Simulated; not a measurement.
# 1T-PbSSe monolayer in a perpendicular field, part 3 of 4

Aim: how the 1T-PbSSe monolayer screens a field along its normal, and what the field does to its bands. A positive field points along +c.

Plane-wave DFT, PBE-D3(BJ), built-in PAW (the session's first sound run).

So far, gap along the path (eV): step 3 (single point, field 0, start network) 0.187; step 4 (field 0.05 V/Å) 0.189; step 5 (field -0.05 V/Å) 0.184; step 6 (field 0.1 V/Å) 0.191.

**7. Atoms held, field 0.2 V/Å**

input.yaml

```yaml
crystal:
  lattice:
    - [3.8777501749, 0.0, 0.0]
    - [-1.9388750874, 3.358230161, 0.0]
    - [0.0, 0.0, 21.2360234483]
  atoms:
    - { symbol: Se, position: [0.6666666667, 0.3333333333, 0.4238081589] }
    - { symbol: Pb, position: [0.0, 0.0, 0.5039118641] }
    - { symbol: S, position: [0.3333333333, 0.6666666667, 0.5761918411] }
kpoints:
  mp_grid: { grid: [18, 18, 1] }
  band_path:
    path: [[0, 0, 0], [0.5, 0, 0], [0.33333333, 0.33333333, 0], [0, 0, 0]]
    npoints: 16
hamiltonian:
  xc: pbe
  dispersion: d3bj
scf:
  occupations: { method: fermi_dirac, width: 0.02585 }
  convergence: { dr2_threshold: 1.0e-10 }
efield:
  axis: 3
  dipole_correction: true
  ramp_position: 0.9411
  ramp_width: 0.1107
  amplitude: 0.2
output:
  write_potential: true
  write_density: true
  volumetric_format: npy
```

The run is started by

```console
dft run input.yaml --threads 2 --pin off --max-ram 3072MiB --backend cpu --events-out ev --progress --plain --runs-dir out
```

Numbers of over 12 decimals in the logs are rounded to 6 here.

The program printed:

```text
[...]
Crystal: 3 atoms, lattice volume = 276.544 Å³
Basis set: ecut = 420 eV, 5459 PW (Γ)
Bands: 22, of which v1, the nominal top of the filled ones, is band 18 counted from 1 (17 counted from 0)
Symmetry: 6 space group operations
[...]
k-points: 37 of 324 (time reversal used)
[...]
--- Band table (eV; the first three rows and the last of 37) ---
  k-point 0: bands = [... 14 lower, -3.2337, -3.2337, -2.3831, -2.3831, -1.6535, 0.8133, 2.4943, 2.4943]
  k-point 1: bands = [... 14 lower, -3.4436, -3.2867, -2.5887, -2.3939, -1.4850, 1.0067, 2.3365, 2.5553]
  k-point 2: bands = [... 14 lower, -3.5739, -3.4316, -3.0193, -2.4258, -1.2215, 1.3886, 2.1879, 2.7176]
  k-point 36: bands = [... 14 lower, -5.6438, -5.4233, -3.3250, -3.2006, -1.4077, 2.6658, 2.7439, 4.0591]
[key lines of the parts left out:]
SCF converged after 11 iterations
Free energy (F): -18278.171031 eV
Fermi energy:    -2.276942 eV
Dipole field:    D = 0.032457 V/Å  (p = 0.049603 e·Å, saw-weighted, corrected)
```

Run time: 20 s. Hardware: 2 threads of Arm Neoverse V1, shared host; peak memory 0.59 GiB.

The dipole is 0.0496 e·Å, 0.0754 e·Å from its value without field, and the gap 0.195 eV.

**8. Atoms held, field 0.3 V/Å**

input.yaml, as its differences from that of step 7:

```diff
@@ -23,6 +23,8 @@
   dipole_correction: true
-  ramp_position: 0.9411
-  ramp_width: 0.1107
-  amplitude: 0.2
+  ramp_position: 0.9378
+  ramp_width: 0.1174
+  amplitude: 0.3
 output:
+  dos: { projected: true, e_range: [-6, 5] }
+  bader: true
   write_potential: true
@@ -30 +32,2 @@
   volumetric_format: npy
+  elf: true
```

The program printed:

```text
[...]
Crystal: 3 atoms, lattice volume = 276.544 Å³
Basis set: ecut = 420 eV, 5459 PW (Γ)
Bands: 22, of which v1, the nominal top of the filled ones, is band 18 counted from 1 (17 counted from 0)
Symmetry: 6 space group operations
[...]
k-points: 37 of 324 (time reversal used)
[...]
k-point 2: bands = [... 14 lower, -3.5744, -3.4302, -3.0254, -2.4318, -1.2253, 1.3832, 2.1386, 2.5545]
  k-point 36: bands = [... 14 lower, -5.6461, -5.4254, -3.3234, -3.2079, -1.4106, 2.6592, 2.7399, 4.0517]
--- Bader charges: 3 sites ---
  site symbol  charge [e]  shift [e]
     0     Se     -0.5095     0.0000
     1     Pb      1.1017     0.0001
     2      S     -0.5922     0.0001
  estimated error of the sums over rays = 4.0e-4 e
[key lines of the parts left out:]
SCF converged after 11 iterations
Free energy (F): -18278.177876 eV
Fermi energy:    -2.281452 eV
Dipole field:    D = 0.057149 V/Å  (p = 0.087339 e·Å, saw-weighted, corrected)
```

The job ended after 30 s (2 threads; peak memory 0.59 GiB; 60 s of CPU time).

The dipole is 0.0873 e·Å, 0.113 e·Å from its value without field, and the gap 0.199 eV.

**9. Response, atoms held**

This step: plane-wave DFT, PBE-D3(BJ), built-in PAW; response to a field along the normal, atoms held.

The dipoles give the slope, and the difference of two potentials shows where the field is screened.

This step gave:

```
equivalent conductor thickness p/(ε₀AE) : 5.235 Å
distance between the outer atoms        : 3.236 Å
```

The dipole of the cell by applied field:

```
applied field (V/Å)  dipole of the cell (e·Å)
             -0.050                   -0.0446
              0.000                   -0.0258
              0.050                  -0.00695
              0.100                    0.0119
              0.200                    0.0496
              0.300                    0.0873
```

Local field over the applied field, running mean. From the potentials at -0.05 and 0.05 V/Å; running mean over 2.5 Å. The local field over applied field by z:

z (Å), local field over applied field and a bar:
```
      4.5      0.999 ##############################
      5.0      0.996 ##############################
      5.5      0.988 ##############################
      6.0      0.966 #############################
      6.5      0.913 ###########################
      7.0      0.805 ########################
      7.5      0.647 ###################
      8.0      0.468 ##############
      8.5      0.291 ########
      9.0      0.146 ####
      9.5      0.067 #
     10.0      0.039 
     10.5      0.029 
     11.0      0.040 
     11.5      0.071 #
     12.0      0.138 ###
     12.5      0.264 #######
     13.0      0.434 #############
     13.5      0.614 ##################
     14.0      0.778 #######################
     14.5      0.898 ###########################
     15.0      0.961 #############################
     15.5      0.986 ##############################
     16.0      0.996 ##############################
     16.5      0.999 ##############################
     17.0      1.000 ##############################
```

Electrons, planar mean, per unit field. Induced electron density against z:

z (Å), induced electron density (e/Å³ per V/Å) and a bar from the least value:
```
      4.5    0.00000 ###############
      5.0    0.00002 ###############
      5.5    0.00005 ###############
      6.0    0.00016 ###############
      6.5    0.00044 #################
      7.0    0.00112 ####################
      7.5    0.00245 #########################
      8.0    0.00354 ##############################
      8.5    0.00208 ########################
      9.0    0.00083 ##################
      9.5    0.00056 #################
     10.0   -0.00071 ############
     10.5   -0.00031 #############
     11.0    0.00043 #################
     11.5    0.00022 ################
     12.0   -0.00095 ###########
     12.5   -0.00159 ########
     13.0   -0.00342 
     13.5   -0.00282 ###
     14.0   -0.00134 #########
     14.5   -0.00052 #############
     15.0   -0.00018 ##############
     15.5   -0.00006 ##############
     16.0   -0.00002 ###############
     16.5   -0.00001 ###############
     17.0    0.00000 ###############
```

The smaller of the gaps on the path and on the k-mesh, counted as 0 under 0.03 eV. Gap against applied field:

```
applied field (V/Å)  gap (eV)
             -0.050     0.184
              0.000     0.186
              0.050     0.189
              0.100     0.191
              0.200     0.195
              0.300     0.199
```

By hand: between -0.05 and 0.05 V/Å the dipole changes by 0.03767 e·Å, a slope of 0.3767 e·Å²/V. A perfect conductor of thickness t has p = ε₀AEt, so t = 180.95 × 0.3767 / 13.022 = 5.23 Å (e/ε₀ = 180.95 V·Å, A in Å²).

The induced dipole is that of a conductor 5.23 Å thick.

**10. With spin-orbit coupling, k-mesh 12×12×1**

This step: plane-wave DFT, PBE, fully relativistic PAW with spin-orbit coupling.

Heavy atoms split their bands by spin-orbit coupling, so this run uses fully relativistic files and two-component states.

input.yaml

```yaml
crystal:
  lattice:
    - [3.8777501749, 0.0, 0.0]
    - [-1.9388750874, 3.358230161, 0.0]
    - [0.0, 0.0, 21.2360234483]
  atoms:
    - { symbol: Se, position: [0.6666666667, 0.3333333333, 0.4238081589] }
    - { symbol: Pb, position: [0.0, 0.0, 0.5039118641] }
    - { symbol: S, position: [0.3333333333, 0.6666666667, 0.5761918411] }
kpoints:
  mp_grid: { grid: [12, 12, 1] }
  band_path:
    path: [[0, 0, 0], [0.5, 0, 0], [0.33333333, 0.33333333, 0], [0, 0, 0]]
    npoints: 16
hamiltonian:
  xc: pbe
  pseudopotentials: { kind: paw_fr }
magnetization:
  noncollinear: true
  spin_orbit: true
scf:
  occupations: { method: fermi_dirac, width: 0.02585 }
  convergence: { dr2_threshold: 1.0e-09 }
efield:
  axis: 3
  dipole_correction: true
  ramp_position: 0.97
  ramp_width: 0.06
  amplitude: 0
output:
  write_potential: true
  write_density: true
  volumetric_format: npy
```

The program printed:

```text
[...]
non-collinear run that drives no moment, with spin-orbit: no starting moment large enough to seed its density (crystal.atoms[].spin), no starting occupations that ask for one, no magnetisation constraint and no magnetic field, so the semilocal B_xc is pinned to zero
Crystal: 3 atoms, lattice volume = 276.544 Å³
Basis set: ecut = 420 eV, 5459 PW (Γ)
Bands: 44, of which v1, the nominal top of the filled ones, is band 36 counted from 1 (35 counted from 0)
Symmetry: 6 space group operations + 6 with time reversal
[...]
k-points: 19 of 144 (time reversal used)
Projection manifold: j_resolved (fully-relativistic pseudo-atomic orbitals)
[...]
SCF iter   1: F=—  HF=-18316.546222 eV  |F-HF|=—  |Δ(HF+E_count)|=         —  Δρ=1.68e-2  dr2=1.43e0  dr2_m=0.00e0 (ungated)  ethr=3.10e-3  |M|=0.00e0 ∫|m|=0.00e0 μB  |m|>n=0.0e0 m-floor=0.0e0 τ_xc=0.0e0  β_m=0.30  p=0.000 e·Å  D=4.70e-7 V/Å  ΔV_dip=-0.00 eV  dr2_dipole=3.53e-2  V_vac-E_F(+/−)=6.37/6.37 eV  ⟨swp⟩=11.8  Hψ=4982  notcnv=0
[...]
spin=Noncollinear: Resta preconditioning applied to the charge; magnetization (m_x, m_y, m_z) channels mix plain (no charge-response kernel on spin).
SCF iter   2: F=—  HF=-18316.258301 eV  |F-HF|=—  |Δ(HF+E_count)|=   2.88e-1  Δρ=1.01e-2  dr2=5.27e-1  dr2_m=0.00e0 (ungated)  ethr=3.10e-3  |M|=0.00e0 ∫|m|=0.00e0 μB  |m|>n=0.0e0 m-floor=0.0e0 τ_xc=0.0e0  β_m=0.36  p=-0.059 e·Å  D=-3.83e-2 V/Å  ΔV_dip=0.81 eV  dr2_dipole=6.33e-2  V_vac-E_F(+/−)=6.80/5.99 eV  ⟨swp⟩=3.6  Hψ=1360  notcnv=0  defer=56
[...]
SCF iter  11: F=-18316.190293 eV  HF=-18316.190293 eV  |F-HF|=2.18e-11  |Δ(HF+E_count)|=  3.57e-10  Δρ=2.78e-7  dr2=3.40e-10  dr2_m=0.00e0 (ungated)  ethr=2.78e-12  |M|=0.00e0 ∫|m|=0.00e0 μB  |m|>n=0.0e0 m-floor=0.0e0 τ_xc=0.0e0  p=-0.027 e·Å  D=-1.78e-2 V/Å  ΔV_dip=0.38 eV  dr2_dipole=5.00e-12  V_vac-E_F(+/−)=6.14/5.76 eV  ⟨swp⟩=13.1  Hψ=3376  notcnv=0
SCF 1 converged in 11 iterations: F = -18316.190293 eV  dr2 = 3.40e-10
[...]
SCF converged after 11 iterations
Magnetization: |M| = 0.0000 μB,  M = (+0.0000, +0.0000, +0.0000) μB
Absolute magnetization: 0.0000 μB (∫|m|)
  site 0: m = (+0.0000, +0.0000, +0.0000) μB, |m| = 0.0000 μB  (R = 1.16 Å)
  site 1: m = (+0.0000, +0.0000, +0.0000) μB, |m| = 0.0000 μB  (R = 1.12 Å)
  site 2: m = (+0.0000, +0.0000, +0.0000) μB, |m| = 0.0000 μB  (R = 1.12 Å)
Free energy (F): -18316.190293 eV
[...]
Internal energy: -18316.189709 eV  (E = F + TS)
E sigma→0 (E₀):  -18316.190001 eV
Entropy (-TS):   -0.000584 eV (-0.195 meV/atom)
Fermi energy:    -2.209260 eV
Dipole field:    D = -0.017841 V/Å  (p = -0.027266 e·Å, saw-weighted, corrected)
Work function:   Φ+ = 6.1418 eV   Φ− = 5.7630 eV
[...]
--- Band table (eV; the first three rows and the last of 19) ---
  k-point 0: bands = [... 32 lower, -2.5061, -2.5061, -2.2364, -2.2364, -1.6039, -1.6039, 0.4000, 0.4000, ... 4 higher]
  k-point 1: bands = [... 32 lower, -2.8122, -2.7851, -2.3769, -2.3655, -1.3471, -1.2677, 0.6883, 0.7343, ... 4 higher]
  k-point 2: bands = [... 32 lower, -3.3987, -3.3058, -2.4639, -2.4576, -1.1094, -1.0497, 1.0081, 1.1609, ... 4 higher]
  k-point 18: bands = [... 32 lower, -3.3872, -3.2908, -3.2017, -3.1585, -1.4210, -1.3411, 2.0943, 2.1985, ... 4 higher]
```

The job ended after 82 s (2 threads; peak memory 1.2 GiB; 2.7 min of CPU time).

This step gave:

- energy at zero smearing: -18316.1900 eV
- dipole along the normal: -0.02727 e·Å
- gap along the path: 0.08799 eV
- smallest direct gap along the path: 0.5914 eV
- step between the vacuum levels: 0.3789 eV
- ionisation energy, upper face: 6.169 eV
- electron affinity, upper face: 6.081 eV
- ionisation energy, lower face: 5.790 eV
- gap, the smaller of path and mesh: 0.08799 eV

Electronic bands along the path, in eV, zero at the Fermi level of the run, which the smearing sets inside the gap:

```
  point  band 33  band 34  band 35  band 36  band 37  band 38  band 39  band 40
      Γ    -0.30    -0.30    -0.03    -0.03     0.61     0.61     2.61     2.61
halfway    -1.11    -1.08    -0.35    -0.35     0.88     0.93     3.44     3.60
      M    -0.94    -0.94    -0.53    -0.53     0.06     0.06     3.62     3.62
halfway    -1.12    -1.00    -0.90    -0.87     0.59     0.67     4.16     4.21
      K    -1.18    -1.08    -0.99    -0.95     0.79     0.87     4.30     4.41
halfway    -1.16    -1.05    -0.73    -0.70     1.06     1.14     3.87     3.98
      Γ    -0.30    -0.30    -0.03    -0.03     0.61     0.61     2.61     2.61
```

The gap is 0.09 eV, with the valence edge 6.17 eV and the conduction edge 6.08 eV under the upper vacuum level.

**11. With spin-orbit coupling, k-mesh 12×12×1, field 0.3 V/Å**

The same in a field along the normal.

input.yaml, as its differences from that of step 10:

```diff
@@ -11,5 +11,3 @@
   mp_grid: { grid: [12, 12, 1] }
-  band_path:
-    path: [[0, 0, 0], [0.5, 0, 0], [0.33333333, 0.33333333, 0], [0, 0, 0]]
-    npoints: 16
+  band_path: { path: [[0, 0, 0], [0.12, 0, 0]], npoints: 24 }
 hamiltonian:
@@ -26,5 +24,5 @@
   dipole_correction: true
-  ramp_position: 0.97
-  ramp_width: 0.06
-  amplitude: 0
+  ramp_position: 0.9378
+  ramp_width: 0.1174
+  amplitude: 0.3
 output:
```

The program printed:

```text
[...]
Crystal: 3 atoms, lattice volume = 276.544 Å³
Basis set: ecut = 420 eV, 5459 PW (Γ)
Bands: 44, of which v1, the nominal top of the filled ones, is band 36 counted from 1 (35 counted from 0)
Symmetry: 6 space group operations + 6 with time reversal
[...]
k-points: 19 of 144 (time reversal used)
[...]
k-point 1: bands = [... 32 lower, -2.8224, -2.7988, -2.3899, -2.3801, -1.3526, -1.2763, 0.6882, 0.7204, ... 4 higher]
  k-point 2: bands = [... 32 lower, -3.3954, -3.3209, -2.4741, -2.4688, -1.1144, -1.0547, 1.0044, 1.1406, ... 4 higher]
  k-point 18: bands = [... 32 lower, -3.3787, -3.2833, -3.2168, -3.1738, -1.4242, -1.3458, 2.0841, 2.1912, ... 4 higher]
[key lines of the parts left out:]
SCF converged after 11 iterations
Magnetization: |M| = 0.0000 μB,  M = (+0.0000, +0.0000, +0.0000) μB
Free energy (F): -18316.199094 eV
Fermi energy:    -2.218666 eV
Dipole field:    D = 0.056265 V/Å  (p = 0.085988 e·Å, saw-weighted, corrected)
```

Elapsed: 65 s, on 2 threads; peak memory 1.2 GiB.

Numbers from this step:

```
energy at zero smearing            : -18316.1988 eV
dipole along the normal            : 0.08599 e·Å
gap along the path                 : 0.6370 eV
smallest direct gap along the path : 0.6382 eV
gap, the smaller of path and mesh  : 0.1014 eV
```

The dipole is 0.0860 e·Å, and the gap 0.101 eV.

**12. Spin splitting near the zone centre**

This step: plane-wave DFT, PBE, fully relativistic PAW with spin-orbit coupling; spin splitting near the zone centre.

Levels that meet at the zone centre are followed outwards; a split that grows in proportion to k gives the Rashba parameter as ΔE/2k.

This step gave:

```
largest split over 2k that stays linear in k : 0.4614 eV Å
```

Groups of levels that meet at the zone centre and whose split, tested at two k, grows in proportion to k or stays under 1 meV; groups that fail this test are left out. Spin splitting, by row:

```
level at the first point (eV from the Fermi level)  states  split at k = 0.028 1/A (eV)  split over 2k (eV Å)
                                            -1.544       2                       0.0105                0.1871
                                            -1.082       2                        0.012                0.2138
                                            0.6053       2                       0.0259                0.4614
```

[end of part 3 of 4]

[Logs are printed without paths, hosts, clocks, repeated set-up lines and the standing remarks that a program may print on its own settings, such as how far it seeks lower states.]

[Hosts, paths, dates, database ids (printed as entryN), source tags and the programs' standing remarks are cut or masked in the printed files.]

[Maps of the electrostatic potential energy from the program leave out the sawtooth potential of an applied field or a dipole correction, so their vacuum need not be flat; planar profiles and work functions include it.]
